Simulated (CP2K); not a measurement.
# NEXAFS of trimethylphosphine from linear-response TDDFT

Aim: the absorption lines of gas-phase trimethylphosphine (C K edge), atom by atom, and how they depend on functional, basis and the core-level correction.

Program: CP2K 2026.2. Level of theory: linear-response TDDFT with core-valence separation, all-electron GAPW. Results are calculated unless marked as measured.

Report form: the programs' logs are mostly left out.

## (1) Set-up

Bond lengths: C1–P2 1.834 Å, P2–C3 1.834 Å, P2–C4 1.834 Å, C1–H5 1.094 Å, C1–H6 1.094 Å, C1–H7 1.094 Å, C3–H8 1.094 Å, C3–H9 1.094 Å, C3–H10 1.094 Å, C4–H11 1.094 Å, C4–H12 1.094 Å, C4–H13 1.094 Å. Angles: C1–P2–C3 100.0°, C1–P2–C4 100.0°, C3–P2–C4 100.0°, P2–C1–H5 111.8°, P2–C1–H6 110.4°, P2–C1–H7 110.4°, H5–C1–H6 108.1°, H5–C1–H7 108.1°, H6–C1–H7 108.0°, P2–C3–H8 111.8°, P2–C3–H9 110.4°, P2–C3–H10 110.4°, H8–C3–H9 108.1°, H8–C3–H10 108.1°.

## (2) Relaxing the start structure

The start structure is a rough guess, built from the bonding pattern.

The input, run.inp:

```
&GLOBAL
  PROJECT mol
  RUN_TYPE GEO_OPT
  PRINT_LEVEL LOW
  PREFERRED_DIAG_LIBRARY SCALAPACK
&END GLOBAL
&MOTION
  &GEO_OPT
    OPTIMIZER BFGS
    MAX_ITER 60
    MAX_FORCE 6.0E-4
    MAX_DR 6.0E-3
    RMS_DR 3.0E-3
  &END GEO_OPT
&END MOTION
&FORCE_EVAL
  &DFT
    BASIS_SET_FILE_NAME BASIS_MOLOPT_UZH
    POTENTIAL_FILE_NAME POTENTIAL_UZH
    CHARGE 0
    &MGRID
      CUTOFF 320
      REL_CUTOFF 40
    &END MGRID
    &SCF
      EPS_SCF 1.0E-6
      MAX_SCF 60
    &END SCF
    &XC
      &XC_FUNCTIONAL PBE
      &END XC_FUNCTIONAL
    &END XC
  &END DFT
  &SUBSYS
    &CELL
      ABC 12 12 12
      PERIODIC XYZ
    &END CELL
    &TOPOLOGY
      &CENTER_COORDINATES
      &END CENTER_COORDINATES
    &END TOPOLOGY
    &COORD
      C    -0.421200    1.537100    0.309400
      P    -0.196800   -0.195700    0.867400
      C     1.518000   -0.496900    0.290500
      C    -1.132800   -1.075900   -0.441500
      H    -0.157200    1.661800   -0.745100
      H     0.206700    2.211200    0.899400
      H    -1.462500    1.846600    0.438400
      H     1.645400   -0.229000   -0.762600
      H     1.778700   -1.553000    0.406900
      H     2.226800    0.092400    0.879700
      H    -0.818700   -0.767200   -1.443100
      H    -0.982700   -2.156200   -0.355700
      H    -2.203800   -0.875300   -0.343800
    &END COORD
    &KIND C
      BASIS_SET TZV2P-MOLOPT-PBE-GTH-q4
      POTENTIAL GTH-PBE-q4
    &END KIND
    &KIND P
      BASIS_SET TZV2P-MOLOPT-PBE-GTH-q5
      POTENTIAL GTH-PBE-q5
    &END KIND
    &KIND H
      BASIS_SET TZV2P-MOLOPT-PBE-GTH-q1
      POTENTIAL GTH-PBE-q1
    &END KIND
  &END SUBSYS
&END FORCE_EVAL
```

On the command line:

```console
OMP_NUM_THREADS=4 cp2k.psmp -i run.inp -o run.out
```

The job ended after 50 s (4 threads of Arm Neoverse V2, shared host; peak memory 1.1 GiB).

The optimisation converged. Bond lengths (Å): C1–P2 1.851, P2–C3 1.851, P2–C4 1.851, C–H 1.098 to 1.101.

## (3) C K edge, PBEh(45%), aug-cc-pVDZ

One atom of each bonding pattern is excited: C1 (bonded to P and 3 H), counted 3 times.

The input, run.inp:

```
&GLOBAL
  PROJECT mol
  RUN_TYPE ENERGY
  PRINT_LEVEL LOW
  PREFERRED_DIAG_LIBRARY SCALAPACK
&END GLOBAL
&FORCE_EVAL
  &DFT
    BASIS_SET_FILE_NAME EMSL_BASIS_SETS
    POTENTIAL_FILE_NAME POTENTIAL
    AUTO_BASIS RI_XAS MEDIUM
    CHARGE 0
    &MGRID
      CUTOFF 300
      REL_CUTOFF 50
      NGRIDS 5
    &END MGRID
    &QS
      METHOD GAPW
    &END QS
    &POISSON
      PERIODIC NONE
      PSOLVER WAVELET
    &END POISSON
    &SCF
      SCF_GUESS ATOMIC
      EPS_SCF 1.0E-07
      MAX_SCF 60
    &END SCF
    &XC
      &XC_FUNCTIONAL
        &HYB_GGA_XC_PBEH
          _BETA 0.45
        &END HYB_GGA_XC_PBEH
      &END XC_FUNCTIONAL
      &HF
        FRACTION 0.45
        &MEMORY
          MAX_MEMORY 6000
        &END MEMORY
      &END HF
    &END XC
    &XAS_TDP
      &DONOR_STATES
        DEFINE_EXCITED BY_INDEX
        ATOM_LIST 1
        STATE_TYPES 1s
        N_SEARCH 8
        LOCALIZE
      &END DONOR_STATES
      TAMM_DANCOFF T
      N_EXCITED 30
      GRID C 150 200
      &KERNEL
        RI_REGION 3
        &XC_FUNCTIONAL
          &HYB_GGA_XC_PBEH
            _BETA 0.45
          &END HYB_GGA_XC_PBEH
        &END XC_FUNCTIONAL
        &EXACT_EXCHANGE
          FRACTION 0.45
        &END EXACT_EXCHANGE
      &END KERNEL
    &END XAS_TDP
    &LOCALIZE
    &END LOCALIZE
  &END DFT
  &SUBSYS
    &CELL
      ABC 13 13 13
      PERIODIC NONE
    &END CELL
    &TOPOLOGY
      &CENTER_COORDINATES
      &END CENTER_COORDINATES
    &END TOPOLOGY
    &COORD
      C    -0.420461    1.541449    0.303780
      P    -0.202214   -0.200560    0.889749
      C     1.522058   -0.495844    0.286067
      C    -1.133101   -1.077263   -0.448288
      H    -0.153934    1.662368   -0.757992
      H     0.206825    2.213301    0.905301
      H    -1.466268    1.847762    0.442992
      H     1.645553   -0.225279   -0.774466
      H     1.779298   -1.556386    0.412385
      H     2.228765    0.093016    0.886411
      H    -0.814410   -0.763846   -1.454880
      H    -0.984187   -2.161310   -0.351398
      H    -2.207922   -0.877408   -0.339661
    &END COORD
    &KIND C
      BASIS_SET aug-cc-pVDZ
      POTENTIAL ALL
    &END KIND
    &KIND P
      BASIS_SET aug-cc-pVDZ
      POTENTIAL ALL
    &END KIND
    &KIND H
      BASIS_SET aug-cc-pVDZ
      POTENTIAL ALL
    &END KIND
  &END SUBSYS
&END FORCE_EVAL
```

It took 39 s on 4 threads; peak memory 1.9 GiB.

177 basis functions. The leading line of an atom is its first one with 35 % of the strongest within 2.5 eV of its lowest line over the strength cut. The first lines with a strength over 0.0015, states within 0.01 eV together:

| atom | energy (eV) | states | strength, one atom |
| --- | --- | --- | --- |
| C1 (bonded to P and 3 H), 3 alike | 283.67 | 1 | 0.0056 |
|  | 284.20 | 1 | 0.0197 |
|  | 284.37 | 1 | 0.0175 |
|  | 284.45 | 1 | 0.0184 |
|  | 284.97 | 1 | 0.0045 |
|  | 285.10 | 1 | 0.0105 |
|  | 285.35 | 1 | 0.0021 |

On this uncorrected scale the thresholds (GW2X ionisation energy less its shift, from the run below) lie at C1 285.7 eV; lines above them are discretised continuum.

Broadened with Gaussians of full width 0.5 eV, alike atoms added (oscillator strength per eV; rows of zeros left out):

| E (eV) | sum |
| --- | --- |
| 283.25 | 0.004 |
| 283.50 | 0.023 |
| 283.75 | 0.043 |
| 284.00 | 0.113 |
| 284.25 | 0.258 |
| 284.50 | 0.228 |
| 284.75 | 0.094 |
| 285.00 | 0.086 |
| 285.25 | 0.072 |
| 285.50 | 0.040 |
| 285.75 | 0.032 |
| 286.00 | 0.025 |
| 286.25 | 0.035 |
| 286.50 | 0.076 |
| 286.75 | 0.098 |
| 287.00 | 0.092 |
| 287.25 | 0.103 |
| 287.50 | 0.088 |
| 287.75 | 0.051 |
| 288.00 | 0.018 |
| 288.25 | 0.019 |
| 288.50 | 0.031 |
| 288.75 | 0.019 |
| 289.00 | 0.006 |

## (4) GW2X correction, C K edge

Changed: GW2X switched on. The orbitals of the earlier run with this functional and basis are copied in, so most of the SCF is skipped.

Edit run.inp of step 3 so:

```diff
@@ -25,3 +25,3 @@
     &SCF
-      SCF_GUESS ATOMIC
+      SCF_GUESS RESTART
       EPS_SCF 1.0E-07
@@ -64,2 +64,4 @@
       &END KERNEL
+      &GW2X
+      &END GW2X
     &END XAS_TDP
```

It took 15 s on 4 threads; peak memory 1.9 GiB; 40 s of CPU time.

The closing ENERGY line (-459.586 Ha) differs from the SCF total energy (-460.876 Ha); it is printed after the GW2X step and isn't used here.

Against PBEh(45%) in aug-cc-pVDZ, the leading line moves by +5.86 eV, to 290.06 eV.

| atom | GW2X shift (eV) | core ionisation energy (eV) | leading line (eV) | term value (eV) |
| --- | --- | --- | --- | --- |
| C1 | 5.85 | 291.55 | 290.06 | 1.49 |

## (5) Another functional, C K edge

Changed: functional from PBEh(45%) to PBE0.

Edit run.inp of step 3 so:

```diff
@@ -32,3 +32,2 @@
         &HYB_GGA_XC_PBEH
-          _BETA 0.45
         &END HYB_GGA_XC_PBEH
@@ -36,3 +35,3 @@
       &HF
-        FRACTION 0.45
+        FRACTION 0.25
         &MEMORY
@@ -57,3 +56,2 @@
           &HYB_GGA_XC_PBEH
-            _BETA 0.45
           &END HYB_GGA_XC_PBEH
@@ -61,3 +59,3 @@
         &EXACT_EXCHANGE
-          FRACTION 0.45
+          FRACTION 0.25
         &END EXACT_EXCHANGE
```

Wall time 42 s (4 threads); peak memory 1.9 GiB; 1.9 min of CPU time.

For C1 the rule picks another line of the list in the two runs, so no shift is given.

## (6) GW2X on another functional, C K edge

Changed: functional from PBEh(45%) to PBE0 and GW2X switched on. The orbitals of the earlier run with this functional and basis are copied in, so most of the SCF is skipped.

Edit run.inp of step 3 so:

```diff
@@ -25,3 +25,3 @@
     &SCF
-      SCF_GUESS ATOMIC
+      SCF_GUESS RESTART
       EPS_SCF 1.0E-07
@@ -32,3 +32,2 @@
         &HYB_GGA_XC_PBEH
-          _BETA 0.45
         &END HYB_GGA_XC_PBEH
@@ -36,3 +35,3 @@
       &HF
-        FRACTION 0.45
+        FRACTION 0.25
         &MEMORY
@@ -57,3 +56,2 @@
           &HYB_GGA_XC_PBEH
-            _BETA 0.45
           &END HYB_GGA_XC_PBEH
@@ -61,5 +59,7 @@
         &EXACT_EXCHANGE
-          FRACTION 0.45
+          FRACTION 0.25
         &END EXACT_EXCHANGE
       &END KERNEL
+      &GW2X
+      &END GW2X
     &END XAS_TDP
```

The job ended after 15 s (4 threads; peak memory 1.9 GiB).

The closing ENERGY line (-459.578 Ha) differs from the SCF total energy (-460.824 Ha); it is printed after the GW2X step and isn't used here.

For C1 the rule picks another line of the list in the two runs, so no shift is given.

| atom | GW2X shift (eV) | core ionisation energy (eV) | leading line (eV) | term value (eV) |
| --- | --- | --- | --- | --- |
| C1 | 13.02 | 291.37 | 290.95 | 0.42 |

## (7) Another basis, C K edge

Changed: basis from aug-cc-pVDZ to 6-311G**.

Edit run.inp of step 3 so:

```diff
@@ -93,3 +93,3 @@
     &KIND C
-      BASIS_SET aug-cc-pVDZ
+      BASIS_SET 6-311G**
       POTENTIAL ALL
@@ -97,3 +97,3 @@
     &KIND P
-      BASIS_SET aug-cc-pVDZ
+      BASIS_SET 6-311G**
       POTENTIAL ALL
@@ -101,3 +101,3 @@
     &KIND H
-      BASIS_SET aug-cc-pVDZ
+      BASIS_SET 6-311G**
       POTENTIAL ALL
```

Elapsed: 28 s, on 4 threads; peak memory 1.5 GiB.

For C1 the rule picks another line of the list in the two runs, so no shift is given.

| atom | energy (eV) | states | strength, one atom |
| --- | --- | --- | --- |
| C1 (bonded to P and 3 H), 3 alike | 284.12 | 1 | 0.0357 |
|  | 284.69 | 1 | 0.0321 |
|  | 284.71 | 1 | 0.0354 |
|  | 285.06 | 1 | 0.0053 |

## (8) A changed run, C K edge

In this try the input is made faulty on purpose, to show what that does.

Edit run.inp of step 3 so:

```diff
@@ -13,3 +13,3 @@
     &MGRID
-      CUTOFF 300
+      CUTOFF 60
       REL_CUTOFF 50
```

It took 23 s on 4 threads; peak memory 1.3 GiB.

The input has a fault: the plane-wave cutoff is far too low. For C1 the rule picks another line of the list in the two runs, so no shift is given.

| atom | energy (eV) | states | strength, one atom |
| --- | --- | --- | --- |
| C1 (bonded to P and 3 H), 3 alike | 285.19 | 1 | 0.0116 |
|  | 285.63 | 1 | 0.0209 |
|  | 285.99 | 1 | 0.0155 |
|  | 286.05 | 1 | 0.0181 |

## (9) The C K edge level by level

| level | exact exchange (%) | C1 (eV) |
| --- | --- | --- |
| PBE0 | 25 | 277.92* |
| PBEh(45%) | 45 | 284.20* |
| PBE0 + GW2X | 25 | 290.95* |
| PBEh(45%) + GW2X | 45 | 290.06* |

Leading lines; a star marks one with a weaker line over the strength cut below it.

## (10) What came out

```
C 1s ionisation energy, PBEh(45%) + GW2X  : C1 291.55 eV
C K edge, leading lines, PBEh(45%) + GW2X : C1 290.06 eV
```

What this shows: Lines are vertical, at one geometry, with no vibrational structure. GW2X ionisation energies and lines can be off by 1 to 2 eV either way, and a good line position may hide errors that cancel. These values hold no scalar relativity, about 0.1 eV for C 1s. Rydberg lines, and the discretised continuum above threshold, depend on the basis and the box.

[Logs are printed without paths, hosts, clocks, repeated set-up lines and the standing remarks that a program may print on its own settings, such as how far it seeks lower states.]

[Hosts, paths, dates, database ids (printed as entryN), source tags and the programs' standing remarks are cut or masked in the printed files.]
